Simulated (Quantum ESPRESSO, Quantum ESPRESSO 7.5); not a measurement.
# Bi2Se3 quintuple layer, 1 layer: a series in the field along the normal

What law, if any, do the results for Bi2Se3 quintuple layer, 1 layer follow against the field along the normal?

Calculated with Quantum ESPRESSO 7.5; plane-wave DFT, PBE, GBRV ultrasoft pseudopotentials (geometry by pw.x at PBE-D3(BJ), GBRV ultrasoft).

### 1. Set-up

The cell holds 5 atoms: 3 Se and 2 Bi. Its edges and angles: a = 4.190 Å, b = 4.190 Å, c = 24.200 Å, α = 90.0°, β = 90.0°, γ = 120.0°. It derives from Bi2Se3. Vacuum lies along c.

Coordinates:

```cif
data_structure
_symmetry_space_group_name_H-M 'P 1'
_symmetry_Int_Tables_number 1
_cell_length_a 4.1900
_cell_length_b 4.1900
_cell_length_c 24.2000
_cell_angle_alpha 90.000
_cell_angle_beta 90.000
_cell_angle_gamma 120.000
_cell_volume 367.94
loop_
_atom_site_label
_atom_site_type_symbol
_atom_site_fract_x
_atom_site_fract_y
_atom_site_fract_z
_atom_site_occupancy
Se1 Se 0.33333 0.66667 0.35124 1
Bi2 Bi 0.66667 0.33333 0.41942 1
Se3 Se 0.00000 0.00000 0.50000 1
Bi4 Bi 0.33333 0.66667 0.58058 1
Se5 Se 0.66667 0.33333 0.64876 1
```

Set-up: Cell and atoms are relaxed without a field with a D3(BJ) correction and then held. Sawtooth field with dipole correction, 17 Å of vacuum in the starting cell, Fermi-Dirac smearing of 0.002 Ry; bands along a path at each field.

Members -0.05, 0.1, -0.1, 0.2, -0.2, 0.3 and -0.3 took the same steps and show in the table alone.

### 2. Relaxing cell and ions of the reference

What the set-up leaves free in this member is relaxed.

Contents of ref.relax.in:

```
&control
  prefix = 'ref.relax'
  outdir = './out'
  pseudo_dir = './pseudo'
  nstep = 80
  forc_conv_thr = 0.0004
  calculation = 'vc-relax'
  etot_conv_thr = 1e-06
/
&system
  ibrav = 0
  nat = 5
  ntyp = 2
  ecutwfc = 50
  ecutrho = 250
  vdw_corr = 'grimme-d3'
  dftd3_version = 4
  occupations = 'smearing'
  smearing = 'fd'
  degauss = 0.004
/
&electrons
  conv_thr = 1e-09
  mixing_beta = 0.4
  electron_maxstep = 120
  mixing_mode = 'plain'
/
&ions
/
&cell
  cell_dofree = '2Dxy'
  press_conv_thr = 0.3
/
ATOMIC_SPECIES
  Se  78.9710  se_pbe_v1.uspp.F.UPF
  Bi  208.9804  bi_pbe_v1.uspp.F.UPF
CELL_PARAMETERS angstrom
  4.19000000000000 0.00000000000000 0.00000000000000
  -2.09500000000000 3.62864644185680 0.00000000000000
  0.00000000000000 0.00000000000000 24.20000000000000
ATOMIC_POSITIONS crystal
  Se  0.333333333300 0.666666666700 0.351239669421
  Bi  0.666666666700 0.333333333300 0.419421487603
  Se  0.000000000000 0.000000000000 0.500000000000
  Bi  0.333333333300 0.666666666700 0.580578512397
  Se  0.666666666700 0.333333333300 0.648760330579
K_POINTS automatic
  6 6 1 0 0 0
```

Command:

```console
> OMP_NUM_THREADS=1 mpirun -n 4 pw.x -nk 2 -in ref.relax.in > ref.relax.out
```

Log:

```text
Program PWSCF v.7.5 starts
[citation notice left out]

     Parallel version (MPI & OpenMP), running on       4 processor cores
     Number of MPI processes:                 4
     Threads/MPI process:                     1

     MPI processes distributed on     1 nodes
[...]
Current dimensions of program PWSCF are:
     Max number of different atomic species (ntypx) = 10
     Max number of k-points (npk) =  40000
     Max angular momentum in pseudopotentials (lmaxx) =  4
     Message from routine setup:
     using ibrav=0 with symmetry is DISCOURAGED, use correct ibrav instead

     K-points division:     npool     =       2
     R & G space division:  proc/nbgrp/npool/nimage =       2
     Subspace diagonalization in iterative solution of the eigenvalue problem:
     a serial algorithm will be used

     Parallelization info
     --------------------
     sticks:   dense  smooth     PW     G-vecs:    dense   smooth      PW
     Min         534     429    126                82774    59280    9262
     Max         535     430    127                82805    59287    9269
     Sum        1069     859    253               165579   118567   18531

     Using Slab Decomposition

     bravais-lattice index     =            0
     lattice parameter (alat)  =       7.9180  a.u.
     unit-cell volume          =    2482.9653 (a.u.)^3
     number of atoms/cell      =            5
     number of atomic types    =            2
     number of electrons       =        48.00
     number of Kohn-Sham states=           29
     kinetic-energy cutoff     =      50.0000  Ry
     charge density cutoff     =     250.0000  Ry
     scf convergence threshold =      1.0E-09
     mixing beta               =       0.4000
     number of iterations used =            8  plain     mixing
     energy convergence thresh.=      1.0E-06
     force convergence thresh. =      4.0E-04
     press convergence thresh. =      3.0E-01
     Exchange-correlation= SLA  PW   PBE  PBE
                           (   1   4   3   4   0   0   0)
     nstep                     =           80

     celldm(1)=   7.917952  celldm(2)=   0.000000  celldm(3)=   0.000000
     celldm(4)=   0.000000  celldm(5)=   0.000000  celldm(6)=   0.000000

     crystal axes: (cart. coord. in units of alat)
               a(1) = (   1.000000   0.000000   0.000000 )
               a(2) = (  -0.500000   0.866025   0.000000 )
               a(3) = (   0.000000   0.000000   5.775656 )

     reciprocal axes: (cart. coord. in units 2 pi/alat)
               b(1) = (  1.000000  0.577350 -0.000000 )
               b(2) = (  0.000000  1.154701  0.000000 )
               b(3) = (  0.000000 -0.000000  0.173140 )

     PseudoPot. # 1 for Se read from file:
     ./pseudo/se_pbe_v1.uspp.F.UPF
     Pseudo is Ultrasoft + core correction, Zval =  6.0
     Generated by new atomic code, or converted to UPF format
     Using radial grid of  877 points,  6 beta functions with:
                l(1) =   0
                l(2) =   0
                l(3) =   1
                l(4) =   1
                l(5) =   2
                l(6) =   2
     Q(r) pseudized with  8 coefficients,  rinner =    1.300   1.300   1.300
                                                       1.300   1.300

     PseudoPot. # 2 for Bi read from file:
     ./pseudo/bi_pbe_v1.uspp.F.UPF
     Pseudo is Ultrasoft + core correction, Zval = 15.0
     Generated by new atomic code, or converted to UPF format
     Using radial grid of  899 points,  6 beta functions with:
                l(1) =   0
                l(2) =   0
                l(3) =   1
                l(4) =   1
                l(5) =   2
                l(6) =   2
     Q(r) pseudized with  6 coefficients,  rinner =    1.000   1.000   1.000
                                                       1.000   1.000

     atomic species   valence    mass     pseudopotential
     Se                6.00    78.97100     Se( 1.00)
     Bi               15.00   208.98040     Bi( 1.00)

     12 Sym. Ops., with inversion, found

   Cartesian axes

     site n.     atom                  positions (alat units)
         1        Se     tau(   1) = (  -0.0000000   0.5773503   2.0286396  )
         2        Bi     tau(   2) = (   0.5000000   0.2886751   2.4224344  )
         3        Se     tau(   3) = (   0.0000000   0.0000000   2.8878282  )
         4        Bi     tau(   4) = (  -0.0000000   0.5773503   3.3532220  )
         5        Se     tau(   5) = (   0.5000000   0.2886751   3.7470167  )

     --------------------------------------------
     DFT-D3 Dispersion Correction (3-body terms):
     --------------------------------------------
       Reference C6 values for interpolation:

         atom   Coordination number   C6
         Se         0.000           427.35
         Se         0.990           427.57
         Se         1.981           421.05
         Bi         0.000          1235.06
         Bi         0.982          1188.09
         Bi         1.966          1132.10
         Bi         2.950          1067.76

       Values used:

         atom   Coordination number  R0_AB[au]  C6      C8
         Se         2.701            3.332    421.05  29958.39
         Bi         5.505            3.890   1067.76 147315.96
         Se         4.360            3.332    421.05  29958.36
         Bi         5.505            3.890   1067.76 147315.96
         Se         2.701            3.332    421.05  29958.39

         Molecular C6 ( Ry / a.u.^6 ) =     16090.77

     number of k points=     7  Fermi-Dirac smearing, width (Ry)=  0.0040
                       cart. coord. in units 2pi/alat
        k(    1) = (   0.0000000   0.0000000   0.0000000), wk =   0.0555556
        k(    2) = (   0.0000000   0.1924501   0.0000000), wk =   0.3333333
        k(    3) = (   0.0000000   0.3849002   0.0000000), wk =   0.3333333
        k(    4) = (   0.0000000  -0.5773503   0.0000000), wk =   0.1666667
        k(    5) = (   0.1666667   0.2886751   0.0000000), wk =   0.3333333
        k(    6) = (   0.1666667   0.4811252   0.0000000), wk =   0.6666667
        k(    7) = (   0.3333333   0.5773503   0.0000000), wk =   0.1111111

     Dense  grid:   165579 G-vectors     FFT dimensions: (  40,  40, 240)

     Smooth grid:   118567 G-vectors     FFT dimensions: (  36,  36, 216)

     Estimated max dynamical RAM per process >     208.86 MB

     Estimated total dynamical RAM >     795.00 MB

     Check: negative core charge=   -0.000001

     Initial potential from superposition of free atoms

     starting charge      45.9997, renormalised to      48.0000

[...]
!    total energy              =    -501.60839864 Ry
[...]
Total force =     0.009542     Total SCF correction =     0.000052
[...]
number of bfgs steps    =   3
[...]
new trust radius        =       0.0310996967 bohr
[...]
!    total energy              =    -501.60884407 Ry
[...]
Total force =     0.013814     Total SCF correction =     0.000032
[...]
number of bfgs steps    =   4
[...]
new trust radius        =       0.0218659055 bohr
[...]
!    total energy              =    -501.60914037 Ry
[...]
Total force =     0.013748     Total SCF correction =     0.000009
[...]
number of bfgs steps    =   5
[...]
new trust radius        =       0.0240524961 bohr
[...]
!    total energy              =    -501.60947755 Ry
[...]
Total force =     0.009149     Total SCF correction =     0.000039
[...]
number of bfgs steps    =   6
[...]
new trust radius        =       0.0234660729 bohr
[...]
!    total energy              =    -501.60962337 Ry
[...]
Total force =     0.001697     Total SCF correction =     0.000045
[...]
number of bfgs steps    =   7
[...]
new trust radius        =       0.0030528670 bohr
[...]
!    total energy              =    -501.60963141 Ry
[...]
Total force =     0.000802     Total SCF correction =     0.000021
[...]
number of bfgs steps    =   8
[...]
new trust radius        =       0.0024296776 bohr
[...]
!    total energy              =    -501.60963373 Ry
[...]
Total force =     0.000999     Total SCF correction =     0.000006
[...]
number of bfgs steps    =   9
[...]
new trust radius        =       0.0024486238 bohr
[...]
!    total energy              =    -501.60963653 Ry
[...]
Total force =     0.001219     Total SCF correction =     0.000002
[...]
number of bfgs steps    =  10
[...]
new trust radius        =       0.0026934862 bohr
[...]
!    total energy              =    -501.60964037 Ry
[...]
Total force =     0.001332     Total SCF correction =     0.000005
[...]
number of bfgs steps    =  11
[...]
new trust radius        =       0.0040402293 bohr
[...]
Self-consistent Calculation

     iteration #  1     ecut=    50.00 Ry     beta= 0.40
     Davidson diagonalization with overlap
     ethr =  1.00E-06,  avg # of iterations =  3.0

     Threshold (ethr) on eigenvalues was too large:
     Diagonalizing with lowered threshold

     Davidson diagonalization with overlap
     ethr =  1.29E-08,  avg # of iterations =  5.0

     negative rho (up, down):  8.356E-02 0.000E+00

     total cpu time spent up to now is      338.1 secs

     total energy              =    -501.60963827 Ry
     estimated scf accuracy    <       0.00001585 Ry

[...]
iteration #  9     ecut=    50.00 Ry     beta= 0.40
[...]
negative rho (up, down):  8.357E-02 0.000E+00

[...]
End of self-consistent calculation

          k = 0.0000 0.0000 0.0000 ( 14809 PWs)   bands (ev):

   -23.2292 -23.2292 -23.2278 -23.2278 -23.2180 -23.2155 -23.2058 -23.2058
   -23.2034 -23.2034 -14.4053 -13.8611 -12.7496  -9.8503  -8.6586  -2.4291
    -1.8977  -1.8977  -1.6348  -1.6348  -1.4067  -1.2779  -1.2779  -1.0121
     0.3021   1.5407   1.5407   2.0595   2.5348

          k =-0.0000 0.1957 0.0000 ( 14781 PWs)   bands (ev):

   -23.2323 -23.2303 -23.2222 -23.2209 -23.2143 -23.2118 -23.2098 -23.2071
   -23.2071 -23.2037 -14.1563 -13.6308 -12.6267  -9.9247  -9.0232  -3.4533
    -2.6823  -2.6540  -2.4558  -1.9624  -1.9527  -1.2340  -0.9859  -0.7232
     1.0233   1.8058   1.8898   2.2388   2.9014

          k =-0.0000 0.3914 0.0000 ( 14812 PWs)   bands (ev):

   -23.2412 -23.2375 -23.2196 -23.2151 -23.2121 -23.2094 -23.2051 -23.2034
   -23.2029 -23.2008 -13.4658 -13.0313 -12.4106 -10.3367  -9.8759  -4.8250
    -3.7795  -3.2271  -3.1326  -2.4864  -2.1638  -1.7567  -1.3662  -0.9285
     1.0494   2.1609   2.3112   2.8547   3.5256

          k = 0.0000-0.5871 0.0000 ( 14848 PWs)   bands (ev):

   -23.2464 -23.2418 -23.2229 -23.2181 -23.2124 -23.2077 -23.1989 -23.1986
   -23.1981 -23.1958 -12.6737 -12.6045 -12.5733 -10.8352 -10.3602  -5.3171
    -3.8776  -3.7527  -3.3931  -2.7101  -2.4463  -1.7217  -1.4514  -1.2374
     1.0643   2.1741   2.1810   2.9376   3.7551

          k = 0.1695 0.2935 0.0000 ( 14797 PWs)   bands (ev):

   -23.2348 -23.2321 -23.2173 -23.2171 -23.2146 -23.2146 -23.2081 -23.2067
   -23.2035 -23.2013 -13.6836 -13.2094 -12.4451 -10.1548  -9.6667  -4.1390
    -4.0659  -3.0571  -2.9693  -2.7249  -2.2156  -1.5360  -0.9052  -0.8607
     1.5592   1.7714   2.3049   2.6615   3.6005

          k = 0.1695 0.4892 0.0000 ( 14852 PWs)   bands (ev):

   -23.2389 -23.2352 -23.2191 -23.2167 -23.2150 -23.2114 -23.2057 -23.2039
   -23.1985 -23.1963 -12.8920 -12.5981 -12.3532 -10.7120 -10.4534  -5.0248
    -4.2438  -3.7915  -3.6028  -3.0302  -2.5675  -1.7236  -1.3395  -0.8999
     1.6743   1.8729   2.4333   3.2969   3.7221

[...]
the Fermi energy is    -0.1563 ev

!    total energy              =    -501.60964614 Ry
     estimated scf accuracy    <          1.2E-12 Ry
     smearing contrib. (-TS)   =      -0.00000105 Ry
     internal energy E=F+TS    =    -501.60964509 Ry

     The total energy is F=E-TS. E is the sum of the following terms:
     one-electron contribution =   -1923.87476719 Ry
     hartree contribution      =     974.25923727 Ry
     xc contribution           =    -218.30182205 Ry
     ewald contribution        =     666.42178649 Ry
     DFT-D3 Dispersion         =      -0.11407961 Ry

     convergence has been achieved in   9 iterations

     negative rho (up, down):  8.357E-02 0.000E+00

     Forces acting on atoms (cartesian axes, Ry/au):

     atom    1 type  1   force =     0.00000000    0.00000000    0.00089293
     atom    2 type  2   force =    -0.00000000    0.00000000   -0.00026749
     atom    3 type  1   force =     0.00000000    0.00000000    0.00000000
     atom    4 type  2   force =    -0.00000000    0.00000000    0.00026749
     atom    5 type  1   force =     0.00000000    0.00000000   -0.00089293

     Total force =     0.001318     Total SCF correction =     0.000007

     Computing stress (Cartesian axis) and pressure

     negative rho (up, down):  8.357E-02 0.000E+00
          total   stress  (Ry/bohr**3)                   (kbar)     P=       -0.28
  -0.00000061   0.00000000   0.00000000           -0.09        0.00        0.00
   0.00000000  -0.00000061   0.00000000            0.00       -0.09        0.00
  -0.00000000  -0.00000000  -0.00000448           -0.00       -0.00       -0.66

     Energy error            =      5.8E-06 Ry
     Gradient error          =      8.9E-04 Ry/Bohr
     Cell gradient error     =      8.9E-02 kbar

     number of scf cycles    =  13
     number of bfgs steps    =  12

     enthalpy           old  =    -501.6096403707 Ry
     enthalpy           new  =    -501.6096461399 Ry

     CASE: enthalpy          _new < enthalpy          _old

     new trust radius        =       0.0060603439 bohr
     new conv_thr            =            2.2E-11 Ry

     new unit-cell volume =   2403.26362 a.u.^3 (   356.12693 Ang^3 )
     density =      3.05353 g/cm^3
```

It took 8.2 min on 4 MPI ranks of Arm Neoverse V1, shared host; peak memory 0.96 GiB.

Step by step:

| step | energy less that of the first step (eV) | largest force (eV/Å) | volume (Å³) |
| --- | --- | --- | --- |
| 1 | 0.0000 | 0.6436 | 367.94 |
| 2 | -0.0317 | 0.4887 | 366.40 |
| 3 | -0.0572 | 0.3204 | 364.50 |
| 4 | -0.0777 | 0.1509 | 361.47 |
| 5 | -0.0838 | 0.2478 | 359.19 |
| 6 | -0.0878 | 0.2381 | 357.60 |
| 7 | -0.0924 | 0.1534 | 355.85 |
| 8 | -0.0944 | 0.0298 | 354.81 |
| 9 | -0.0945 | 0.0104 | 355.03 |
| 10 | -0.0945 | 0.0177 | 355.21 |
| 11 | -0.0946 | 0.0221 | 355.39 |
| 12 | -0.0946 | 0.0238 | 355.58 |
| 13 | -0.0947 | 0.0230 | 355.84 |
| 14 | -0.0948 | 0.0183 | 356.13 |
| 15 | -0.0948 | 0.0072 | 356.43 |
| 16 | -0.0949 | 0.0025 | 356.42 |
| 17 | -0.0948 | 0.0026 | 356.42 |

| cell as run | before | after | change |
| --- | --- | --- | --- |
| a (Å) | 4.190 | 4.124 | -1.6 % |
| b (Å) | 4.190 | 4.124 | -1.6 % |

The atoms that moved most (Å, along periodic axes as changes of fractional coordinates times the final cell, across vacuum about the mean position):

| atom | dx | dy | dz | length |
| --- | --- | --- | --- | --- |
| Se1 | 0.000 | 0.000 | 0.083 | 0.083 |
| Se5 | 0.000 | 0.000 | -0.083 | 0.083 |
| Bi4 | 0.000 | 0.000 | -0.016 | 0.016 |
| Bi2 | 0.000 | 0.000 | 0.016 | 0.016 |

The relaxed structure:

```cif
data_structure
_symmetry_space_group_name_H-M 'P 1'
_symmetry_Int_Tables_number 1
_cell_length_a 4.1239
_cell_length_b 4.1239
_cell_length_c 24.2000
_cell_angle_alpha 90.000
_cell_angle_beta 90.000
_cell_angle_gamma 120.000
_cell_volume 356.42
loop_
_atom_site_label
_atom_site_type_symbol
_atom_site_fract_x
_atom_site_fract_y
_atom_site_fract_z
_atom_site_occupancy
Se1 Se 0.33333 0.66667 0.35468 1
Bi2 Bi 0.66667 0.33333 0.42010 1
Se3 Se 0.00000 0.00000 0.50000 1
Bi4 Bi 0.33333 0.66667 0.57990 1
Se5 Se 0.66667 0.33333 0.64532 1
```

 The last row is no step: it is a fresh SCF in the final cell with a new plane-wave basis, +0 meV from the row before.

This step gave:

* free energy: -6824.7470 eV
* Fermi energy: -0.1747 eV

[end of part 1 of 4]

[Logs are printed without paths, hosts, clocks, repeated set-up lines and the standing remarks that a program may print on its own settings, such as how far it seeks lower states.]

[Hosts, paths, dates, database ids (printed as entryN), source tags and the programs' standing remarks are cut or masked in the printed files.]

[Maps of the electrostatic potential energy from the unnamed code leave out the sawtooth potential of an applied field or a dipole correction, so their vacuum need not be flat; planar profiles and work functions include it.]
